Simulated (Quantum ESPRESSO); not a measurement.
## Au (Gold): phonons and their coupling to the electrons

How strong is the electron-phonon coupling in Au (Gold)?

Program: Quantum ESPRESSO 7.5. Level of theory: DFT PBEsol, scalar-relativistic, plane waves, GBRV ultrasoft pseudopotentials. Results are calculated unless marked as measured.

The database entry behind the starting cell differs from later determinations by our own check (0.1 to 0.3 % short, probably kX units), so it need not match the best structure at ambient conditions.

### Step 1. Starting point

It takes space group Fm-3m (No. 225, cubic). Conventional cell: a = 4.070 Å, b = 4.070 Å, c = 4.070 Å, α = 90.00°, β = 90.00°, γ = 90.00°. Nearest to Au lie 12 Au at 2.88 Å.

### Step 2. A probe with smearing

A cheap run with smearing and empty bands tells whether the crystal has a gap, which decides between fixed occupations and smearing later on.

Contents of probe.in:

```
&CONTROL
  calculation = 'scf'
  prefix      = 'x'
  outdir      = './tmp'
  pseudo_dir  = './pseudo'
  tprnfor     = .true.
  tstress     = .true.
  verbosity   = 'high'
/
&SYSTEM
  ibrav       = 0
  nat         = 1
  ntyp        = 1
  ecutwfc     = 40.0
  ecutrho     = 240.0
  occupations = 'smearing'
  smearing    = 'gaussian'
  degauss     = 0.01
/
&ELECTRONS
  conv_thr         = 1.0d-07
  mixing_beta      = 0.7
  electron_maxstep = 100
/
ATOMIC_SPECIES
 Au    196.9666  Au.upf
CELL_PARAMETERS angstrom
     0.000000000    2.035000000    2.035000000
     2.035000000    0.000000000    2.035000000
     2.035000000    2.035000000    0.000000000
ATOMIC_POSITIONS crystal
 Au     0.000000000   0.000000000   0.000000000
K_POINTS automatic
 8 8 8 0 0 0
```

Launch:

```bash
> OMP_NUM_THREADS=1 mpirun -n 4 pw.x -nk 4 -in probe.in > probe.out
```

Output:

```text
[banners, grids, parts of the stress and lines that vanish by symmetry left out]
Program PWSCF v.7.5
     Message from routine setup:
     using ibrav=0 with symmetry is DISCOURAGED, use correct ibrav instead
[...]
kinetic-energy cutoff     =      40.0000  Ry
     charge density cutoff     =     240.0000  Ry
     scf convergence threshold =      1.0E-07
[...]
Exchange-correlation= SLA  PW   PSX  PSC
                           (   1   4  10   8   0   0   0)
[...]
48 Sym. Ops., with inversion, found
[...]
(     0          1          0      )
                  (     0          0          1      )
[...]
( -0.0000000  1.0000000  0.0000000 )
                  ( -0.0000000  0.0000000  1.0000000 )
[...]
(     1          0         -1      )
                  (     0          0         -1      )
[...]
(  1.0000000 -0.0000000 -0.0000000 )
                  (  0.0000000 -1.0000000 -0.0000000 )
[...]
(    -1          1          0      )
                  (     0          1         -1      )
[...]
( -1.0000000  0.0000000 -0.0000000 )
                  ( -0.0000000  1.0000000 -0.0000000 )
[...]
number of k points=    29  Gaussian smearing, width (Ry)=  0.0100
[...]
End of self-consistent calculation
[...]
the Fermi energy is    15.6424 ev
!    total energy              =    -114.74738312 Ry
[...]
convergence has been achieved in   6 iterations
[...]
atom    1 type  1   force =     0.00000000    0.00000000    0.00000000
[...]
Total force =     0.000000     Total SCF correction =     0.000000
[...]
total   stress  (Ry/bohr**3)                   (kbar)     P=       22.18
[...]
XML data file, charge density, pseudopotentials, collected wavefunctions

   JOB DONE.
```

The job ended after 1.8 s (4 MPI ranks of Arm Neoverse V1, shared host; 7 s of CPU time).

Numbers from this step:

- volume per atom: 16.85 Å³
- pressure: 2.218 GPa
- gap on the k-mesh: 0 eV

No gap opens on this mesh, so smearing is kept; the start stands at 2.2 GPa.

### Step 3. Relaxation

The relaxation runs at a cutoff a fifth above that of the response, since stress converges more slowly with the basis than frequencies do. Forces and stress are brought to rest with tight thresholds.

Contents of relax.in:

```
&CONTROL
  calculation   = 'vc-relax'
  prefix        = 'x'
  outdir        = './tmp'
  pseudo_dir    = './pseudo'
  tprnfor       = .true.
  tstress       = .true.
  forc_conv_thr = 2.0d-05
  etot_conv_thr = 1.0d-07
  nstep         = 40
/
&SYSTEM
  ibrav       = 0
  nat         = 1
  ntyp        = 1
  ecutwfc     = 48
  ecutrho     = 288.0
  occupations = 'smearing'
  smearing    = 'mv'
  degauss     = 0.02
/
&ELECTRONS
  conv_thr         = 1.0d-11
  mixing_beta      = 0.7
  electron_maxstep = 100
/
&IONS
/
&CELL
  press_conv_thr = 0.2
/
ATOMIC_SPECIES
 Au    196.9666  Au.upf
CELL_PARAMETERS angstrom
     0.000000000    2.035000000    2.035000000
     2.035000000    0.000000000    2.035000000
     2.035000000    2.035000000    0.000000000
ATOMIC_POSITIONS crystal
 Au     0.000000000   0.000000000   0.000000000
K_POINTS automatic
 16 16 16 0 0 0
```

Launch:

```bash
> OMP_NUM_THREADS=1 mpirun -n 4 pw.x -nk 4 -in relax.in > relax.out
```

Output:

```text
[banners, grids, parts of the stress and lines that vanish by symmetry left out]
[banner, memory and clock lines left out]
Program PWSCF v.7.5

[...]
kinetic-energy cutoff     =      48.0000  Ry
     charge density cutoff     =     288.0000  Ry
     scf convergence threshold =      1.0E-11
[...]
energy convergence thresh.=      1.0E-07
     force convergence thresh. =      2.0E-05
     press convergence thresh. =      2.0E-01
     Exchange-correlation= SLA  PW   PSX  PSC
                           (   1   4  10   8   0   0   0)
[...]
48 Sym. Ops., with inversion, found
[...]
number of k points=   145  Marzari-Vanderbilt smearing, width (Ry)=  0.0200
[...]
c_bands:  1 eigenvalues not converged
     c_bands:  1 eigenvalues not converged
     c_bands:  1 eigenvalues not converged
[...]
End of self-consistent calculation
[...]
the Fermi energy is    15.6471 ev
!    total energy              =    -114.75026675 Ry
[...]
convergence has been achieved in   9 iterations
[...]
atom    1 type  1   force =     0.00000000    0.00000000    0.00000000
     Total force =     0.000000     Total SCF correction =     0.000000
[...]
total   stress  (Ry/bohr**3)                   (kbar)     P=       11.92
[...]
number of bfgs steps    =   0
[...]
CELL_PARAMETERS (angstrom)
[...]
ATOMIC_POSITIONS (crystal)
Au               0.0000000000        0.0000000000        0.0000000000
[...]
New effective cutoffs (rho, wfc):  284.48   47.81
[...]
End of self-consistent calculation
[...]
the Fermi energy is    15.5036 ev
!    total energy              =    -114.75029666 Ry
[...]
convergence has been achieved in   5 iterations
[...]
atom    1 type  1   force =     0.00000000    0.00000000    0.00000000
     Total force =     0.000000     Total SCF correction =     0.000000
[...]
total   stress  (Ry/bohr**3)                   (kbar)     P=        0.89
[...]
number of bfgs steps    =   1
[...]
CELL_PARAMETERS (angstrom)
[...]
ATOMIC_POSITIONS (crystal)
Au               0.0000000000        0.0000000000        0.0000000000
[...]
New effective cutoffs (rho, wfc):  284.39   47.79
[...]
End of self-consistent calculation
[...]
the Fermi energy is    15.4919 ev
!    total energy              =    -114.75029682 Ry
[...]
convergence has been achieved in   5 iterations
[...]
atom    1 type  1   force =     0.00000000    0.00000000    0.00000000
     Total force =     0.000000     Total SCF correction =     0.000000
[...]
total   stress  (Ry/bohr**3)                   (kbar)     P=       -0.01
[...]
number of bfgs steps    =   2
[...]
small trust_radius: resetting bfgs history
[...]
CELL_PARAMETERS (angstrom)
[...]
ATOMIC_POSITIONS (crystal)
Au               0.0000000000        0.0000000000        0.0000000000
[...]
New effective cutoffs (rho, wfc):  284.39   47.79
[...]
End of self-consistent calculation
[...]
the Fermi energy is    15.4921 ev
!    total energy              =    -114.75029682 Ry
[...]
convergence has been achieved in   1 iterations
[...]
atom    1 type  1   force =     0.00000000    0.00000000    0.00000000
     Total force =     0.000000     Total SCF correction =     0.000000
[...]
total   stress  (Ry/bohr**3)                   (kbar)     P=       -0.00
[...]
bfgs converged in   4 scf cycles and   3 bfgs steps
[...]
End of BFGS Geometry Optimization
     Final enthalpy           =    -114.7502968222 Ry
     File ./tmp/x.bfgs deleted, as requested
[...]
CELL_PARAMETERS (angstrom)
[...]
ATOMIC_POSITIONS (crystal)
Au               0.0000000000        0.0000000000        0.0000000000
[...]
Final scf calculation at the relaxed structure.
[...]
kinetic-energy cutoff     =      48.0000  Ry
     charge density cutoff     =     288.0000  Ry
     scf convergence threshold =      1.0E-13
[...]
press convergence thresh. =      2.0E-01
     Exchange-correlation= SLA  PW   PSX  PSC
                           (   1   4  10   8   0   0   0)
[...]
48 Sym. Ops., with inversion, found
[...]
number of k points=   145  Marzari-Vanderbilt smearing, width (Ry)=  0.0200
[...]
c_bands:  3 eigenvalues not converged
[...]
c_bands:  1 eigenvalues not converged
[...]
c_bands:  1 eigenvalues not converged
[...]
End of self-consistent calculation
[...]
the Fermi energy is    15.4920 ev
!    total energy              =    -114.75030087 Ry
[...]
convergence has been achieved in  10 iterations
[...]
atom    1 type  1   force =     0.00000000    0.00000000    0.00000000
     Total force =     0.000000     Total SCF correction =     0.000000
[...]
total   stress  (Ry/bohr**3)                   (kbar)     P=        0.02
[...]
XML data file, charge density, pseudopotentials, collected wavefunctions
```

The job ended after 18 s (4 MPI ranks; 71 s of CPU time).

Step by step:

```
step  energy less that of the first step (eV)  largest force (eV/Å)  pressure (GPa)  volume (Å³)
   1                                   0.0000                0.0000            1.19        16.85
   2                                  -0.0004                0.0000            0.09        16.96
   3                                  -0.0004                0.0000            0.00        16.97
   4                                  -0.0004                0.0000            0.00        16.97
   5                                  -0.0005                0.0000            0.00        16.97
```

```
conventional cell, symmetrised  before  after  change
                         a (Å)   4.070  4.079  +0.2 %
                         b (Å)   4.070  4.079  +0.2 %
                         c (Å)   4.070  4.079  +0.2 %
              volume (Å³/atom)   16.85  16.97  +0.7 %
```

The relaxed structure:

```
CELL_PARAMETERS angstrom
0.00000 2.03945 2.03945
2.03945 0.00000 2.03945
2.03945 2.03945 0.00000
ATOMIC_POSITIONS crystal
Au 0.00000 0.00000 0.00000
```

The last row of the table of steps is pw.x's closing run on a basis chosen anew for the final cell, so its energy can jump.

Read from the output:

- volume per atom: 16.97 Å³
- pressure: 0.002 GPa

The volume changes by +0.7 % from the cell with which this run began.

### Step 4. Self-consistent run for the response

Perturbation theory inherits every error of the wavefunctions, so the threshold is set near the limit of the arithmetic. Smearing stays on, as the first look found no gap above 0.3 eV.

Contents of scf.in:

```
&CONTROL
  calculation = 'scf'
  prefix      = 'x'
  outdir      = './tmp'
  pseudo_dir  = './pseudo'
  tprnfor     = .true.
  tstress     = .true.
/
&SYSTEM
  ibrav       = 0
  nat         = 1
  ntyp        = 1
  ecutwfc     = 40.0
  ecutrho     = 240.0
  occupations = 'smearing'
  smearing    = 'mv'
  degauss     = 0.02
/
&ELECTRONS
  conv_thr         = 1.0d-12
  mixing_beta      = 0.7
  electron_maxstep = 100
/
ATOMIC_SPECIES
 Au    196.9666  Au.upf
CELL_PARAMETERS angstrom
     0.000000000    2.039454526    2.039454526
     2.039454526    0.000000000    2.039454526
     2.039454526    2.039454526    0.000000000
ATOMIC_POSITIONS crystal
 Au     0.000000000   0.000000000   0.000000000
K_POINTS automatic
 16 16 16 0 0 0
```

Launch:

```bash
> OMP_NUM_THREADS=1 mpirun -n 4 pw.x -nk 4 -in scf.in > scf.out
```

Output:

```text
[banners, grids, parts of the stress and lines that vanish by symmetry left out]
[banner, memory and clock lines left out]
Program PWSCF v.7.5

[...]
kinetic-energy cutoff     =      40.0000  Ry
     charge density cutoff     =     240.0000  Ry
     scf convergence threshold =      1.0E-12
[...]
Exchange-correlation= SLA  PW   PSX  PSC
                           (   1   4  10   8   0   0   0)
[...]
48 Sym. Ops., with inversion, found
[...]
number of k points=   145  Marzari-Vanderbilt smearing, width (Ry)=  0.0200
[...]
c_bands:  1 eigenvalues not converged
     c_bands:  1 eigenvalues not converged
[...]
End of self-consistent calculation
[...]
the Fermi energy is    15.4922 ev
!    total energy              =    -114.75014862 Ry
[...]
convergence has been achieved in   9 iterations
[...]
atom    1 type  1   force =     0.00000000    0.00000000    0.00000000
     Total force =     0.000000     Total SCF correction =     0.000000
[...]
total   stress  (Ry/bohr**3)                   (kbar)     P=        0.76
[...]
XML data file, charge density, pseudopotentials, collected wavefunctions
```

Run time: 5.4 s. Hardware: 4 MPI ranks.

This step gave:

- pressure: 0.076 GPa

The cell stands at 0.076 GPa, close enough for phonons.

### Step 5. Levels on a dense mesh

The coupling is a sum over pairs of states at the Fermi level and needs a much denser mesh than the density does.

scf_fit.in, as its differences from scf.in of step 4:

```diff
@@ -17,5 +17,6 @@
   degauss     = 0.02
+  la2F        = .true.
 /
 &ELECTRONS
-  conv_thr         = 1.0d-12
+  conv_thr         = 1.0d-10
   mixing_beta      = 0.7
@@ -32,2 +33,2 @@
 K_POINTS automatic
- 16 16 16 0 0 0
+ 32 32 32 0 0 0
```

Launch:

```bash
> OMP_NUM_THREADS=1 mpirun -n 4 pw.x -nk 4 -in scf_fit.in > scf_fit.out
```

Output:

```text
[banners, grids, parts of the stress and lines that vanish by symmetry left out]
[banner, memory and clock lines left out]
Program PWSCF v.7.5

[...]
kinetic-energy cutoff     =      40.0000  Ry
     charge density cutoff     =     240.0000  Ry
     scf convergence threshold =      1.0E-10
[...]
Exchange-correlation= SLA  PW   PSX  PSC
                           (   1   4  10   8   0   0   0)
[...]
48 Sym. Ops., with inversion, found
[...]
number of k points=   897  Marzari-Vanderbilt smearing, width (Ry)=  0.0200
[...]
c_bands:  1 eigenvalues not converged
     c_bands:  1 eigenvalues not converged
     c_bands:  1 eigenvalues not converged
     c_bands:  1 eigenvalues not converged
     c_bands:  1 eigenvalues not converged
     c_bands:  1 eigenvalues not converged
     c_bands:  1 eigenvalues not converged
     c_bands:  1 eigenvalues not converged
[...]
End of self-consistent calculation
[...]
the Fermi energy is    15.5335 ev
!    total energy              =    -114.75022676 Ry
[...]
convergence has been achieved in   8 iterations
[...]
atom    1 type  1   force =     0.00000000    0.00000000    0.00000000
     Total force =     0.000000     Total SCF correction =     0.000000
[...]
total   stress  (Ry/bohr**3)                   (kbar)     P=        0.79
[...]
XML data file, charge density, pseudopotentials, collected wavefunctions
```

The job ended after 24 s (4 MPI ranks; 94 s of CPU time).

This step gave:

```yaml
pressure: 0.079 GPa
```

### Step 6. Self-consistent run for the response

The run on the dense mesh left its levels for the electron-phonon sums; ph.x needs the ground state on the coarse mesh, so pw.x runs once more in the same folder.

scf.in is that of step 4.

Launch:

```bash
> OMP_NUM_THREADS=1 mpirun -n 4 pw.x -nk 4 -in scf.in > scf.out
```

Output:

```text
[banners, grids, parts of the stress and lines that vanish by symmetry left out]
[banner, memory and clock lines left out]
Program PWSCF v.7.5

[...]
kinetic-energy cutoff     =      40.0000  Ry
     charge density cutoff     =     240.0000  Ry
     scf convergence threshold =      1.0E-12
[...]
Exchange-correlation= SLA  PW   PSX  PSC
                           (   1   4  10   8   0   0   0)
[...]
48 Sym. Ops., with inversion, found
[...]
number of k points=   145  Marzari-Vanderbilt smearing, width (Ry)=  0.0200
[...]
c_bands:  1 eigenvalues not converged
     c_bands:  1 eigenvalues not converged
[...]
End of self-consistent calculation
[...]
the Fermi energy is    15.4922 ev
!    total energy              =    -114.75014862 Ry
[...]
convergence has been achieved in   9 iterations
[...]
atom    1 type  1   force =     0.00000000    0.00000000    0.00000000
     Total force =     0.000000     Total SCF correction =     0.000000
[...]
total   stress  (Ry/bohr**3)                   (kbar)     P=        0.76
[...]
XML data file, charge density, pseudopotentials, collected wavefunctions
```

Wall time 5.3 s (4 MPI ranks); 21 s of CPU time.

Numbers from this step:

| Item | Value |
| --- | --- |
| pressure | 0.076 GPa |

(Part 1 of 4 ends here.)

[Host names and launcher messages were left out of these logs when they were recorded.]

[Logs are printed without paths, hosts, clocks, repeated set-up lines and the standing remarks that a program may print on its own settings, such as how far it seeks lower states.]

[Hosts, paths, dates, database ids (printed as entryN), source tags and the programs' standing remarks are cut or masked in the printed files.]
